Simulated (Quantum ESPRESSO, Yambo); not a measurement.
Two runs on ZrSeS (2H monolayer (Janus)).

The cell holds 3 atoms: 1 Zr, 1 S and 1 Se. Its edges and angles: a = 3.640 Å, b = 3.640 Å, c = 16.000 Å, α = 90.0°, β = 90.0°, γ = 120.0°. Vacuum lies along c.

```xyz
3
Lattice="3.6404 0.0000 0.0000 -1.8202 3.1527 0.0000 0.0000 0.0000 16.0000" Properties=species:S:1:pos:R:3
Zr    0.0000    2.1018    8.0841
S     1.8202    1.0509    9.5853
Se    1.8202    1.0509    6.3306
```

The structure was relaxed with PBE. The runs that relaxed it are not among those shown.

The first (Yambo, G0W0 on PBE, norm-conserving files, 6×6×1 mesh, 134 bands, screening to 108.8 eV, Godby-Needs plasmon pole) moved the gap on the mesh from 1.00 eV to 2.17 eV.

What gap does the second give (Yambo, one-shot Hartree-Fock on PBE, norm-conserving files, 6×6×1 mesh, 134 bands, static)?

7.35 eV, that is +5.18 eV from the first. Without screening, exchange opens the gap far too much.

A denser mesh or path gives a starting gap of 0.90 eV: the GW mesh misses a band edge, so its gaps are not the fundamental one.

The many-body steps are scalar-relativistic: spin-orbit coupling is not in them.

Measured cost of this study's runs, whether or not they are used above (ZrSeS, 3 atoms, cutoff 104 Ry), all on 4 MPI ranks of Arm Neoverse V2, shared host:

| program | run | level | k-mesh | bands | screening cutoff | frequencies | wall time |
| --- | --- | --- | --- | --- | --- | --- | --- |
| Quantum ESPRESSO's pw.x | SCF | PBE | 9×9×1 | – | – | – | 30 s |
| Quantum ESPRESSO's pw.x | states at fixed density | PBE | 6×6×1 | 265 | – | – | 2 min |

Each time is that of one step. Some steps read the files of earlier runs, which need not all be listed here.

[Paths, hosts, dates, memory and timing lines, banners, echoed tables and standing remarks are left out of the program output.]

[Logs are printed without paths, hosts, clocks, repeated set-up lines and the standing remarks that a program may print on its own settings, such as how far it seeks lower states.]

[Runs of the session that timed out or met a known fault of the program may be left out.]

[Hosts, paths, dates, database ids (printed as entryN), source tags and the programs' standing remarks are cut or masked in the printed files.]

[This study's Quantum ESPRESSO runs used version 7.5.]
